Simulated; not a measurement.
**RbZnCl3 (model cell, started as cubic perovskite with Zn in the octahedra): phonon inputs changed**

Aim: a phonon run on RbZnCl3 (model cell, started as cubic perovskite with Zn in the octahedra) at the usual settings, then tests of other inputs against it.

Method: DFT PBEsol, scalar-relativistic, plane waves, PAW; PAW set soft_1.

The structure was built from a prototype and need not be the compound's stable phase.

## (1) The structure

It takes space group Pm-3m (No. 221, cubic). Conventional cell: a = 4.898 Å, b = 4.898 Å, c = 4.898 Å, α = 90.00°, β = 90.00°, γ = 90.00°. Nearest to Rb lie 12 Cl at 3.46 Å. Nearest to Zn lie 6 Cl at 2.45 Å. Nearest to Cl lie 2 Zn at 2.45 Å and 4 Rb at 3.46 Å. Farther neighbours and most contacts between anions are not listed.

As a file:

```cif
data_structure
_symmetry_space_group_name_H-M 'Pm-3m'
_symmetry_Int_Tables_number 221
_cell_length_a 4.8984
_cell_length_b 4.8984
_cell_length_c 4.8984
_cell_angle_alpha 90.000
_cell_angle_beta 90.000
_cell_angle_gamma 90.000
_cell_volume 117.53
loop_
_atom_site_label
_atom_site_type_symbol
_atom_site_symmetry_multiplicity
_atom_site_Wyckoff_symbol
_atom_site_fract_x
_atom_site_fract_y
_atom_site_fract_z
_atom_site_occupancy
Rb1 Rb 1 a 0.00000 0.00000 0.00000 1
Zn1 Zn 1 b 0.50000 0.50000 0.50000 1
Cl1 Cl 3 c 0.50000 0.50000 0.00000 1
```

## (2) Modes at Γ

The cell comes from relaxations at this level that are not shown. The zone centre comes first: it holds the modes that light can see, as far as symmetry allows. The response to a homogeneous field gives the Born charges and the dielectric tensor.

input.yaml

```yaml
crystal:
  lattice:
    - [4.8983615262, 0.0, 0.0]
    - [0.0, 4.8983615262, 0.0]
    - [0.0, 0.0, 4.8983615262]
  atoms:
    - { symbol: Rb, position: [0.0, 0.0, 0.0] }
    - { symbol: Zn, position: [0.5, 0.5, 0.5] }
    - { symbol: Cl, position: [0.5, 0.5, 0.0] }
    - { symbol: Cl, position: [0.5, 0.0, 0.5] }
    - { symbol: Cl, position: [0.0, 0.5, 0.5] }
kpoints:
  mp_grid: { grid: [8, 8, 8] }
hamiltonian:
  xc: pbesol
  pseudopotentials: { kind: paw, paw: { folder: soft_1 }, xc_functional: pbe }
scf:
  occupations: { method: fixed }
output:
  eigenvalues: true
phonons:
  method: dfpt
  dielectric: true
  rigid_motions: translations
```

Command:

```sh
dft run input.yaml --threads 4 --pin off --max-ram 16384MiB --backend cpu --events-out ev --progress --plain --runs-dir out
```

Numbers of over 12 decimals in the logs are rounded to 6 here.

The log of the run:

```text
Engine: dft, aarch64-unknown-linux-gnu
Pseudopotentials: kind: paw
Pseudopotential: Rb, paw, valence charge 9, recommended cutoff 420 eV (normal), soft_1/Rb.paw
Pseudopotential: Zn, paw, valence charge 12, recommended cutoff 420 eV (normal), soft_1/Zn.paw
Pseudopotential: Cl, paw, valence charge 7, recommended cutoff 420 eV (normal), soft_1/Cl.paw
Functional definition: PBEsol
  exchange = pbesol_x
  correlation = pbesol_c
Crystal: 5 atoms, lattice volume = 117.531 Å³
Basis set: ecut = 420 eV, 2301 PW (Γ), exchange–correlation on 72×72×72 points (8 copies of the dense FFT grid, shifted against one another)
Bands: 26, of which v1, the nominal top of the filled ones, is band 21 counted from 1 (20 counted from 0)
Symmetry: 48 space group operations
k-points: 170 of 512 (irreducible under 2 space group operations, time reversal used)
Non-local potential: Rb, projectors of the file, l = 0: 3, l = 1: 2, l = 2: 2
Non-local potential: Zn, projectors of the file, l = 0: 2, l = 1: 2, l = 2: 3, l = 3: 1
Non-local potential: Cl, projectors of the file, l = 0: 2, l = 1: 2, l = 2: 1
PAW form: soft (Blöchl's): semilocal exchange-correlation on the pseudo side does not see the compensation charge
PAW frozen core: Rb, regenerated for the run's functional, and the local potential with it (the file was generated under x = pbe(κ = 0.804, μ = 0.219515), c = pbe(β = 0.066725))
PAW frozen core: Zn, regenerated for the run's functional, and the local potential with it (the file was generated under x = pbe(κ = 0.804, μ = 0.219515), c = pbe(β = 0.066725))
PAW frozen core: Cl, regenerated for the run's functional, and the local potential with it (the file was generated under x = pbe(κ = 0.804, μ = 0.219515), c = pbe(β = 0.066725))
PAW one-centre angular grid: Rb, 110 points (default); XC on 64 Gauss nodes
PAW one-centre angular grid: Zn, 590 points (default); XC on 64 Gauss nodes
PAW one-centre angular grid: Cl, 110 points (default); XC on 64 Gauss nodes
Initial density: superposition of atomic densities (chi_scale 0.1, normalization cell, long waves kept (reshape's long-wave potential 0.00 eV rms))
Initial wavefunctions: pseudopotential atomic-orbital guess
Functional: x = pbesol(κ = 0.804, μ = 0.123457), c = pbesol(β = 0.046)
SCF iter   1: F=—  HF=-9689.395155 eV  |F-HF|=—  |Δ(HF+E_count)|=         —  Δρ=6.15e-2  dr2=4.27e0  ethr=3.10e-3  ⟨swp⟩=5.0  Hψ=20478  notcnv=0  defer=346
preconditioner: auto → Resta (q_TF=auto, 2.298 Å⁻¹)  ε∞=3.9  [insulator: Δε(μ)=1.220 eV  Ē_g=12.636 eV  n_scr=26 (ndim 8)  ℏωp=21.7 eV  f_vac=0.000  ε∞_Penn≈3.9]
SCF iter   2: F=—  HF=-9687.967510 eV  |F-HF|=—  |Δ(HF+E_count)|=    1.43e0  Δρ=1.51e-2  dr2=7.29e-1  ethr=3.10e-3  ⟨swp⟩=3.0  Hψ=9995  notcnv=0  defer=246
SCF iter   3: F=—  HF=-9687.637993 eV  |F-HF|=—  |Δ(HF+E_count)|=   3.30e-1  Δρ=1.13e-2  dr2=2.36e-1  ethr=1.74e-3  ⟨swp⟩=2.7  Hψ=8818  notcnv=0  defer=479
SCF iter   4: F=—  HF=-9687.542349 eV  |F-HF|=—  |Δ(HF+E_count)|=   9.56e-2  Δρ=5.57e-3  dr2=4.73e-2  ethr=5.62e-4  ⟨swp⟩=2.8  Hψ=9318  notcnv=0  defer=495
SCF iter   5: F=—  HF=-9687.528357 eV  |F-HF|=—  |Δ(HF+E_count)|=   1.40e-2  Δρ=1.22e-3  dr2=1.72e-3  ethr=1.13e-4  ⟨swp⟩=3.3  Hψ=7308  notcnv=0  defer=499
SCF iter   6: F=—  HF=-9687.528383 eV  |F-HF|=—  |Δ(HF+E_count)|=   2.58e-5  Δρ=5.98e-4  dr2=2.53e-4  ethr=4.08e-6  ⟨swp⟩=2.2  Hψ=9201  notcnv=0  defer=500
SCF iter   7: F=—  HF=-9687.528510 eV  |F-HF|=—  |Δ(HF+E_count)|=   1.27e-4  Δρ=1.11e-4  dr2=7.88e-6  ethr=6.03e-7  ⟨swp⟩=2.0  Hψ=7275  notcnv=0  defer=489
SCF iter   8: F=—  HF=-9687.528518 eV  |F-HF|=—  |Δ(HF+E_count)|=   7.91e-6  Δρ=3.45e-5  dr2=6.42e-7  ethr=1.88e-8  ⟨swp⟩=2.0  Hψ=6345  notcnv=0  defer=487
SCF iter   9: F=—  HF=-9687.528518 eV  |F-HF|=—  |Δ(HF+E_count)|=   1.92e-7  Δρ=3.63e-6  dr2=1.23e-8  ethr=1.53e-9  ⟨swp⟩=3.0  Hψ=7611  notcnv=0  defer=428
SCF iter  10: F=—  HF=-9687.528518 eV  |F-HF|=—  |Δ(HF+E_count)|=   6.23e-9  Δρ=4.80e-7  dr2=2.12e-10  ethr=2.93e-11  ⟨swp⟩=2.1  Hψ=7154  notcnv=0  defer=428
SCF iter  11: F=-9687.528518 eV  HF=-9687.528518 eV  |F-HF|=5.46e-12  |Δ(HF+E_count)|=  3.49e-10  Δρ=8.00e-8  dr2=7.29e-12  ethr=1.00e-12  ⟨swp⟩=16.6  Hψ=34215  notcnv=0
SCF 1 converged in 11 iterations: F = -9687.528518 eV  dr2 = 7.29e-12
  greatest PAW one-centre occupation: 0.988 electrons in one spin orbital (limit 2), on the Zn atom at site 1 (counted from 0), in its partial waves of l = 2
DFPT response loops at Γ: preconditioner auto → Resta (q_TF=auto, 2.298 Å⁻¹)  ε∞=6.4 (no band partly filled); β = 1.00, the filter's whole step (`scf.mixing.beta` (0.50) is not read by the response loops at its default; to damp them type it under 1.00, their step now; it binds the ground state too); Broyden in place of MSR1
── the response to a field inside a basis, on 8×8×8 k-points: an SCF that follows is theirs, and a resumed run solves both again ──
Bands: 22, of which v1, the nominal top of the filled ones, is band 21 counted from 1 (20 counted from 0)
k-points: 20 of 512
Initial density: handed on by an earlier stage of this run
Initial wavefunctions: pseudopotential atomic-orbital guess (no wavefunctions were taken with the density)
Eigensolver: Dense (20 Hₖ)
SCF iter   1: F=—  HF=-9687.519827 eV  |F-HF|=—  |Δ(HF+E_count)|=         —  Δρ=1.86e-4  dr2=1.23e-5  ethr=1.00e-1
preconditioner: auto → Resta (q_TF=auto, 2.298 Å⁻¹)  ε∞=5.9  [insulator: Δε(μ)=1.817 eV  Ē_g=9.808 eV  n_scr=26 (ndim 8)  ℏωp=21.7 eV  f_vac=0.020  ε∞_Penn≈5.9]
SCF iter   2: F=—  HF=-9687.519828 eV  |F-HF|=—  |Δ(HF+E_count)|=   3.42e-7  Δρ=2.07e-4  dr2=2.21e-5  ethr=2.93e-8
SCF iter   3: F=—  HF=-9687.519828 eV  |F-HF|=—  |Δ(HF+E_count)|=   9.63e-8  Δρ=4.62e-5  dr2=7.85e-7  ethr=2.93e-8
SCF iter   4: F=-9687.519825 eV  HF=-9687.519825 eV  |F-HF|=1.07e-7  |Δ(HF+E_count)|=   2.86e-6  Δρ=9.04e-6  dr2=2.06e-8  ethr=1.87e-9
SCF 1 converged in 4 iterations: F = -9687.519825 eV  dr2 = 2.06e-8
DFPT response loops at Γ: preconditioner auto → Resta (q_TF=auto, 2.298 Å⁻¹)  ε∞=5.7 (no band partly filled); β = 1.00, the filter's whole step (`scf.mixing.beta` (0.50) is not read by the response loops at its default; to damp them type it under 1.00, their step now; it binds the ground state too); Broyden in place of MSR1
SCF converged after 11 iterations
Free energy (F): -9687.528518 eV
Harris-Foulkes:  -9687.528518 eV  (|F-HF|=5.46e-12)
Internal energy: -9687.528518 eV  (E = F + TS)
E sigma→0 (E₀):  -9687.528518 eV
Fermi energy:    3.512058 eV
--- Per-component energies (eV) ---
  E_band       = -110.725508
  E_kinetic    = 785.924104
  E_local      = -3498.510017  (includes V_loc(G=0)·N_el)
  E_nonlocal   = 1109.499778
  E_hartree    = 1247.316660
  E_xc         = -519.631631
  E_vxc        = -528.109862  (∫ρ·V_xc dr)
  E_paw        = -6360.854804  (= ΣΔE_a)
  E_vpaw       = -474.162994  (= ΣTr[D̂ρ^β])
  E_aug_tail   = 0.000089  (compensation charges beyond the density's cutoff)
  E_ewald      = -2452.429020
  E_core_change = 1.156324  (= ΣΔE_core)
  E_smearing   = -0.000000  (= −TS)
  E_closure    = -0.000000  (closes the sum)
  Σ components = -9687.528518   (vs F -9687.528518, Δ=0.00e0)
--- Band table (eV; the first three rows and the last of 170) ---
  k-point 0: bands = [... 17 lower, 2.6780, 3.0634, 3.0634, 3.0634, 4.9971, 9.2690, 10.1940, 10.1940, ... 1 higher]
  k-point 1: bands = [... 17 lower, 2.6500, 2.8214, 3.0263, 3.0263, 5.3964, 9.5023, 10.3445, 10.3922, ... 1 higher]
  k-point 2: bands = [... 17 lower, 2.5835, 2.5835, 2.9371, 2.9371, 6.3178, 10.1164, 10.7597, 10.9171, ... 1 higher]
  k-point 169: bands = [... 17 lower, 3.4726, 3.5121, 3.5121, 3.5121, 9.6772, 9.6772, 9.6772, 10.5868, ... 1 higher]
--- Phonons (Γ-DFPT): 4 representative perturbations + reference, on 170 of 512 k-points (Σ response iterations 13) ---
  k mesh reduced under 2 symmetry operations, with k and −k counted as one. Each operation leaves every solved perturbation unchanged. A smaller set is not considered because the run solves the response to a homogeneous field
  ASR residual: 1.395e-4 → 0.000e0 eV/Å²; symmetrization residual: 8.570e-6 eV/Å²
  ASR residual per site (eV/Å²): 1.40e-4 4.10e-5 3.85e-5 3.85e-5 3.85e-5
  Γ frequencies (cm⁻¹): 0.00 0.00 0.00 54.06 54.06 54.06 79.58 79.58 79.58 96.27 96.27 96.27 218.36 218.36 218.36
  ε∞ (high-frequency dielectric tensor):
        3.747636     0.000000     0.000000
        0.000000     3.747636     0.000000
        0.000000     0.000000     3.747636
  ε⁰ (static dielectric tensor: ions relaxed, cell fixed):
       23.660868     0.000000    -0.000000
        0.000000    23.660868     0.000000
       -0.000000     0.000000    23.660868
  ε⁰ − ε∞ (ionic part):
       19.913232     0.000000    -0.000000
        0.000000    19.913232     0.000000
       -0.000000     0.000000    19.913232
  softest optical mode at Γ: 54.06 cm⁻¹; the repairs (sum rule, projections) moved no ω² at Γ by more than (1.20 cm⁻¹)²
  Born effective charges Z* (e; rows j = field, columns β = displacement):
    site 0:
         1.28931   -0.00000   -0.00000
         0.00000    1.28931    0.00000
        -0.00000    0.00000    1.28931
    site 1:
         2.82193   -0.00000   -0.00000
         0.00000    2.82193    0.00000
         0.00000    0.00000    2.82193
    site 2:
        -0.83204    0.00000    0.00000
        -0.00000   -0.83204    0.00000
         0.00000    0.00000   -2.44716
    site 3:
        -0.83204    0.00000   -0.00000
         0.00000   -2.44716    0.00000
         0.00000    0.00000   -0.83204
    site 4:
        -2.44716   -0.00000    0.00000
        -0.00000   -0.83204    0.00000
         0.00000    0.00000   -0.83204
  Z* charge neutrality: 3.668e-4 e pre-enforcement
  solved inside a basis spanned on kpoints, on 8×8×8 k-points, its susceptibility summed on 12×12×12: ε∞ is read to err by 8.3e-3, Z* by 1.3e-2 e (field_mesh: kpoints solves on kpoints); Z* is corrected for what the basis lacks
  optical modes at Γ without the LO–TO term, one row a degenerate level:
      ω (cm⁻¹)  modes    IR ((D/Å)²/amu)
         54.06      3             3.6070
         79.58      3            11.8757
         96.27      3             0.0000
        218.36      3             8.6889
  optical modes at Γ + LO–TO along q̂ = [1.0000, 0.0000, 0.0000]:
      ω (cm⁻¹)  modes    IR ((D/Å)²/amu)
         54.06      2             2.4047
         60.14      1             0.0141
         79.58      2             7.9171
         96.27      3             0.0000
        147.81      1             1.7668
        218.36      2             5.7926
        265.49      1             6.2763
  optical modes at Γ + LO–TO along q̂ = [0.0000, 1.0000, 0.0000]:
      ω (cm⁻¹)  modes    IR ((D/Å)²/amu)
         54.06      2             2.4047
         60.14      1             0.0141
         79.58      2             7.9171
         96.27      3             0.0000
        147.81      1             1.7668
        218.36      2             5.7926
        265.49      1             6.2763
  optical modes at Γ + LO–TO along q̂ = [0.0000, 0.0000, 1.0000]:
      ω (cm⁻¹)  modes    IR ((D/Å)²/amu)
         54.06      2             2.4047
         60.14      1             0.0141
         79.58      2             7.9171
         96.27      3             0.0000
        147.81      1             1.7668
        218.36      2             5.7926
        265.49      1             6.2763
```

The job ended after 1.7 min (4 threads of Arm Neoverse V2, shared host; peak memory 2.3 GiB).

Numbers from this step:

* gap on the k-mesh: 1.485 eV
* volume per atom: 23.51 Å³
* sum-rule residual before enforcement: 1.40e-4 eV/Å²
* miss of the charge sum rule: 3.67e-4 e
* estimated error of the dielectric tensor: 0.008320
* estimated error of the Born charges: 0.01291 e
* point group: m-3m
* highest optical mode at the zone centre (no LO-TO term): 218.4 cm⁻¹
* lowest optical zone-centre mode: 54.06 cm⁻¹
* mean high-frequency dielectric constant: 3.748
* largest Born charge (third of the trace): 2.822 e
* mean static dielectric constant: 23.66
* top of the zone-centre spectrum with the field: 265.5 cm⁻¹

Without the LO-TO term. Patterns of degenerate modes are one choice out of their space. Modes at Γ, with each element's share of the kinetic energy:

| mode | frequency (cm⁻¹) | symmetry | Rb % | Zn % | Cl % |
| --- | --- | --- | --- | --- | --- |
| 1 | 0.0 | acoustic | 33 | 25 | 41 |
| 2 | 0.0 | acoustic | 33 | 25 | 41 |
| 3 | 0.0 | acoustic | 33 | 25 | 41 |
| 4 | 54.1 | T1u | 26 | 65 | 9 |
| 5 | 54.1 | T1u | 26 | 65 | 9 |
| 6 | 54.1 | T1u | 26 | 65 | 9 |
| 7 | 79.6 | T1u | 41 | 4 | 55 |
| 8 | 79.6 | T1u | 41 | 4 | 55 |
| 9 | 79.6 | T1u | 41 | 4 | 55 |
| 10 | 96.3 | T2u | 0 | 0 | 100 |
| 11 | 96.3 | T2u | 0 | 0 | 100 |
| 12 | 96.3 | T2u | 0 | 0 | 100 |
| 13 | 218.4 | T1u | 0 | 5 | 94 |
| 14 | 218.4 | T1u | 0 | 5 | 94 |
| 15 | 218.4 | T1u | 0 | 5 | 94 |

Displacements in mode 6 (54.1 cm⁻¹), the largest set to 1:
```
Rb1 -0.11 -0.07 -0.55
Zn2  0.20  0.13  1.00
Cl3 -0.07 -0.04  0.16
Cl4 -0.07  0.02 -0.34
Cl5  0.03 -0.04 -0.34
```

Displacements in mode 15 (218.4 cm⁻¹), the largest set to 1:
```
Rb1  0.00 -0.01  0.02
Zn2  0.00  0.15 -0.20
Cl3  0.00  0.25  1.00
Cl4  0.00 -0.74 -0.34
Cl5  0.00  0.25 -0.34
```

Before it was imposed, the acoustic sum rule was missed by 1.4e-4 eV/Å² and the charge sum rule by 3.7e-4 e. Small misses are needed for a sound result but don't prove that mesh and cutoff are converged. The lowest optical mode is real, 54.1 cm⁻¹.

(Continued in part 2 of 2.)

[Logs are printed without paths, hosts, clocks, repeated set-up lines and the standing remarks that a program may print on its own settings, such as how far it seeks lower states.]

[Hosts, paths, dates, database ids (printed as entryN), source tags and the programs' standing remarks are cut or masked in the printed files.]
